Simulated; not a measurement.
**What do other settings change for C(110) slab, H on the bottom face (210 atoms)?**

The cell holds 210 atoms: 180 C and 30 H. Its edges and angles: a = 12.611 Å, b = 10.701 Å, c = 19.196 Å, α = 90.0°, β = 90.0°, γ = 90.0°. It derives from C (diamond-structure). Diamond-structure C (a = 3.567 Å), (110) slab of 6 atomic planes, 5 x 3 surface cells, H on the broken bonds of the bottom face, 12 Å of vacuum; displaced by a Gaussian of 0.02 Å. Regions: slab, 180 atoms (180 C); hydrogen, 30 atoms (30 H). Vacuum lies along c.

Geometry: as built.

Reference run: Kohn-Sham DFT, PBE+D3(BJ), PAW (set soft_2), plane waves, cutoff 420 eV, Γ point, gaussian smearing of 0.05 eV.

| Quantity | Value |
| --- | --- |
| r.m.s. force component | 1.422 eV/Å |
| gap (highest filled to lowest empty level) | 0.6374 eV |
| SCF cycles | 18 |
| time | 68 s on 4 threads of Intel Xeon Platinum 8375C at 2.90GHz (Ice Lake), shared host |

Q: Estimate how much each variant changes the results, and its time and memory.
- support functions low
- k-mesh 2×2×1
- accuracy high
- functional BLYP+D3(BJ)
- cutoff 250 eV
- functional r2SCAN+D3(BJ) (500 eV)
- dispersion off
- cutoff 350 eV

Differences are against the plane-wave reference (Kohn-Sham DFT, PBE+D3(BJ), PAW (set soft_2), plane waves), whose r.m.s. force component is 1.42 eV/Å. Energies are set beside the reference only for runs with its functional, potentials and electron count. Times are for 4 threads of Intel Xeon Platinum 8375C at 2.90GHz (Ice Lake), shared host. The reference's time includes grids, which some other runs skip.

| run | Δ force, r.m.s. (meV/Å) | share of r.m.s. force (%) | Δ energy (meV/atom) | Δ gap (eV) | cycles | time | host memory (GiB) |
| --- | --- | --- | --- | --- | --- | --- | --- |
| reference | - | - | - | - | 18 | 68 s | 3.9 |
| support functions low | 2.90 | 0.204 | -3.88 | 8.0e-4 | 15 | 2.1 min | 4.9 |
| k-mesh 2×2×1 | 76.5 | 5.38 | 1.78 | - | 15 | 6.1 min | 7.2 |
| accuracy high | 0.002 | 1.0e-4 | 0 | 0 | 18 | 62 s | 4.0 |
| functional BLYP+D3(BJ) | 93.1 | 6.55 | - | 0.0048 | 17 | 57 s | 3.9 |
| cutoff 250 eV | 163 | 11.5 | 369 | -6.0e-4 | 18 | 39 s | 2.1 |
| functional r2SCAN+D3(BJ) (500 eV) | 97.3 | 6.85 | - | 0.0407 | 18 | 2.2 min | 7.3 |
| dispersion off | 24.1 | 1.69 | - | 0 | 18 | 64 s | 3.9 |
| cutoff 350 eV | 18.0 | 1.27 | 24.6 | 0.0021 | 18 | 50 s | 3.0 |

Among the changes of functional, dispersion, potentials or spin set against this reference, functional r2SCAN+D3(BJ) (500 eV) moves the forces most, by 97 meV/Å r.m.s. (6.8 %). Among numerical settings the force difference runs from 0.002 meV/Å (accuracy high) to 163 meV/Å (cutoff 250 eV). The tighter setting k-mesh 2×2×1 moves forces by 5.4 %, so the reference isn't converged in that respect. At 210 atoms the run with support functions low takes roughly 1.9 times the time of plane waves (whose run also made extra analyses, so the like-for-like ratio is larger), in 15 SCF cycles against 18. Differences between support functions and plane waves include what basis error the plane-wave run still has. The slab bears a dipole and has periodic images along its normal, so a spurious field crosses the vacuum. The main run has no spin polarisation, so any moments at edges, vacancies or dangling bonds can't form in it.

[Hosts, paths, dates, database ids (printed as entryN), source tags and the programs' standing remarks are cut or masked in the printed files.]
